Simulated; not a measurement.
# 1T-HfS2 bilayer (AB) in a perpendicular field, part 2 of 2

Aim: how the 1T-HfS2 bilayer (AB) screens a field along its normal, and what the field does to its bands. A positive field points along +c.

Plane-wave DFT, LDA, built-in PAW (the session's first sound run).

So far. Step 15 (Response at this level): The induced dipole is that of a conductor 9.48 Å thick. Step 16 (Same geometry, cutoff 500 eV, functional r2SCAN): The dipole is 0.0568 e·Å.

## 17. Same geometry, cutoff 500 eV, functional r2SCAN (run 2)

Contents of input.yaml:

```yaml
crystal:
  lattice:
    - [3.5641200581, 0.0, 0.0]
    - [-1.7820600291, 3.0866185125, 0.0]
    - [0.0, 0.0, 26.747734001]
  atoms:
    - { symbol: S, position: [0.6666666667, 0.3333333333, 0.3364771012] }
    - { symbol: Hf, position: [0.0, 0.0, 0.3902261711] }
    - { symbol: S, position: [0.3333333333, 0.6666666667, 0.4440979459] }
    - { symbol: S, position: [0.0, 0.0, 0.5559020541] }
    - { symbol: Hf, position: [0.3333333333, 0.6666666667, 0.6097738289] }
    - { symbol: S, position: [0.6666666667, 0.3333333333, 0.6635228988] }
kpoints:
  mp_grid: { grid: [6, 6, 1] }
hamiltonian:
  xc: r2scan
scf:
  occupations: { method: fermi_dirac, width: 0.02585 }
  convergence: { dr2_threshold: 1.0e-09 }
efield:
  axis: 3
  dipole_correction: true
  ramp_position: 0.97
  ramp_width: 0.06
  amplitude: -0.1
output:
  write_potential: true
  write_density: true
  volumetric_format: npy
```

Run with:

```sh
$ dft run input.yaml --threads 4 --pin off --max-ram 6144MiB --backend cpu --events-out ev --progress --plain --runs-dir out
```

Wall time 7 s (4 threads of Arm Neoverse V2, shared host); peak memory 1.1 GiB; 26 s of CPU time.

The dipole is -0.0568 e·Å.

## 18. Response at this level

This step: plane-wave DFT, r2SCAN, built-in PAW; response to a field along the normal, atoms held.

The induced dipole is that of a conductor 9.34 Å thick.

## 19. Same geometry, cutoff 420 eV, functional HSE06

This step: plane-wave DFT, HSE06, built-in PAW.

The geometry is kept and the functional is HSE06; other changes against the main runs: SCF threshold 1.0e-10 → 1.0e-09 eV and k-mesh 18×18×1 → 6×6×1.

input.yaml, as its differences from that of step 17:

```diff
@@ -15,3 +15,3 @@
 hamiltonian:
-  xc: r2scan
+  xc: hse06
 scf:
@@ -24,3 +24,3 @@
   ramp_width: 0.06
-  amplitude: -0.1
+  amplitude: 0.1
 output:
```

Elapsed: 41 s, on 4 threads; peak memory 3.7 GiB.

A gap read on the k-mesh alone can miss the band edges.

The dipole is 0.0563 e·Å.

## 20. Same geometry, cutoff 420 eV, functional HSE06 (run 2)

input.yaml, as its differences from that of step 19:

```diff
@@ -24,3 +24,3 @@
   ramp_width: 0.06
-  amplitude: 0.1
+  amplitude: -0.1
 output:
```

The job ended after 40 s (4 threads; peak memory 3.7 GiB).

The dipole is -0.0564 e·Å.

## 21. The series together

Times are for 4 threads of Arm Neoverse V2, shared host. Results by setting:

```tsv
no.	functional	field	dipole along the normal (e·Å)	time	memory (GiB)
1	lda	0.1 V/Å	0.05818	3.3 s	0.59
2	lda	-0.1 V/Å	-0.05818	3.1 s	0.58
3	pbe	0.1 V/Å	0.05763	3.1 s	0.59
4	pbe	-0.1 V/Å	-0.05763	3.1 s	0.60
5	r2scan	0.1 V/Å	0.05677	7.4 s	1.1
6	r2scan	-0.1 V/Å	-0.05678	7 s	1.1
7	hse06	0.1 V/Å	0.05634	41 s	3.7
8	hse06	-0.1 V/Å	-0.05635	40 s	3.7
```

## 22. Response at this level

This step: plane-wave DFT, HSE06, built-in PAW; response to a field along the normal, atoms held.

The induced dipole is that of a conductor 9.27 Å thick.

## 23. Varying the input: basis.xc_grid = 4 and kpoints.mp_grid.grid = [22, 22, 1]

This step: plane-wave DFT, LDA, built-in PAW.

A run with a changed input: it repeats the earlier run at 0.05 V/Å with basis.xc_grid to 4 and kpoints.mp_grid.grid from [18, 18, 1] to [22, 22, 1].

input.yaml, the sections that differ from step 20:

```yaml
kpoints:
  mp_grid: { grid: [22, 22, 1] }
  band_path:
    path: [[0, 0, 0], [0.5, 0, 0], [0.33333333, 0.33333333, 0], [0, 0, 0]]
    npoints: 16
hamiltonian:
  xc: lda
scf:
  occupations: { method: fermi_dirac, width: 0.02585 }
  convergence: { dr2_threshold: 1.0e-10 }
efield:
  axis: 3
  dipole_correction: true
  ramp_position: 0.97
  ramp_width: 0.06
  amplitude: 0.05
basis:
  xc_grid: 4
# crystal, output: as in step 20
```

The job ended after 28 s (4 threads; peak memory 1.1 GiB).

Numbers from this step:

```yaml
dipole_along_the_normal: 0.02906 e·Å
gap_along_the_path: 0.7909 eV
smallest_direct_gap_along_the_path: 1.794 eV
gap_the_smaller_of_path_and_mesh: 0.7909 eV
```

Electronic bands along the path, in eV, zero at the Fermi level of the run, which the smearing sets inside the gap:

```tsv
point	band 35	band 36	band 37	band 38	band 39	band 40	band 41	band 42
Γ	-0.48	-0.48	-0.38	-0.38	1.41	1.41	1.47	1.47
halfway	-1.47	-1.35	-1.15	-0.97	0.89	1.12	2.79	2.87
M	-1.94	-1.74	-1.59	-1.45	0.41	0.70	3.67	3.72
halfway	-2.45	-2.37	-2.12	-1.74	1.32	1.61	3.37	3.41
K	-2.50	-2.43	-2.11	-2.10	2.21	2.26	2.98	3.08
halfway	-2.25	-2.08	-1.11	-1.06	1.72	1.79	1.98	2.25
Γ	-0.48	-0.48	-0.38	-0.38	1.41	1.41	1.47	1.47
```

```tsv
quantity	this run	earlier run	difference
dipole along the normal (e·Å)	0.02906	0.02906	-5.0e-7
gap along the path (eV)	0.7909	0.7909	5.0e-6
smallest direct gap along the path (eV)	1.794	1.794	7.0e-6
```

Nothing in the table moves by 0.01 in its unit (for the dipole 0.5 % and 5e-5 e·Å). The run took 14 SCF cycles against 15.

On this path the gap is indirect, 0.79 eV, with the valence top at Γ and the conduction bottom at M. The least direct gap is 1.79 eV.

## 24. The same run with other settings

Another changed input: it repeats the earlier run at 0.05 V/Å with efield.dipole_correction from true to false and efield.amplitude from 0.05 to 0.02.

input.yaml, as its differences from that of step 23:

```diff
@@ -13,3 +13,3 @@
 kpoints:
-  mp_grid: { grid: [22, 22, 1] }
+  mp_grid: { grid: [18, 18, 1] }
   band_path:
@@ -24,6 +24,6 @@
   axis: 3
-  dipole_correction: true
+  dipole_correction: false
   ramp_position: 0.97
   ramp_width: 0.06
-  amplitude: 0.05
+  amplitude: 0.02
 output:
@@ -32,3 +32 @@
   volumetric_format: npy
-basis:
-  xc_grid: 4
```

Run time: 20 s. Hardware: 4 threads; peak memory 0.89 GiB.

```tsv
quantity	this run	earlier run	difference
dipole along the normal (e·Å)	0.01809	0.02906	-0.011
gap along the path (eV)	0.7971	0.7909	0.0063
smallest direct gap along the path (eV)	1.808	1.794	0.014
```

The applied field differs, and the slope found earlier predicts a dipole of 0.0116 e·Å; this run gives 0.0181 e·Å, 0.0065 e·Å more.

With the dipole correction off, the periodic images add a field of their own to the typed one.

Besides the dipole, what moves beyond 0.01 in its unit (for the dipole 0.5 % and 5e-5 e·Å): smallest direct gap along the path (+0.0139 eV).

These numbers are not those of the isolated slab.

## 25. Outcome

| Property | Result |
| --- | --- |
| gap without field | 0.801 eV |
| ionisation energy, upper face | 6.35 eV |
| electron affinity, upper face | 5.55 eV |
| equivalent conductor thickness, atoms held | 9.56 Å |
| equivalent conductor thickness, LDA | 9.57 Å |
| equivalent conductor thickness, PBE | 9.48 Å |
| equivalent conductor thickness, r2SCAN | 9.34 Å |
| equivalent conductor thickness, HSE06 | 9.27 Å |

What this shows: The induced dipole equals that of a perfect conductor 9.56 Å thick, while the outer atoms lie 8.75 Å apart; an out-of-plane ε follows only once a thickness t is chosen, by 1 − 1/ε = 9.56 Å / t. The gap goes from 0.80 eV to 0.61 eV at 0.3 V/Å. Across the functionals the thickness runs from 9.27 to 9.57 Å; those runs use a coarser k-mesh, so they are to be compared with each other. Semilocal functionals give gaps that are too small, and excitons are not included. Spin-orbit coupling is left out, which matters for the bands of elements this heavy.

[Logs are printed without paths, hosts, clocks, repeated set-up lines and the standing remarks that a program may print on its own settings, such as how far it seeks lower states.]

[Hosts, paths, dates, database ids (printed as entryN), source tags and the programs' standing remarks are cut or masked in the printed files.]

[Maps of the electrostatic potential energy from the program leave out the sawtooth potential of an applied field or a dipole correction, so their vacuum need not be flat; planar profiles and work functions include it.]
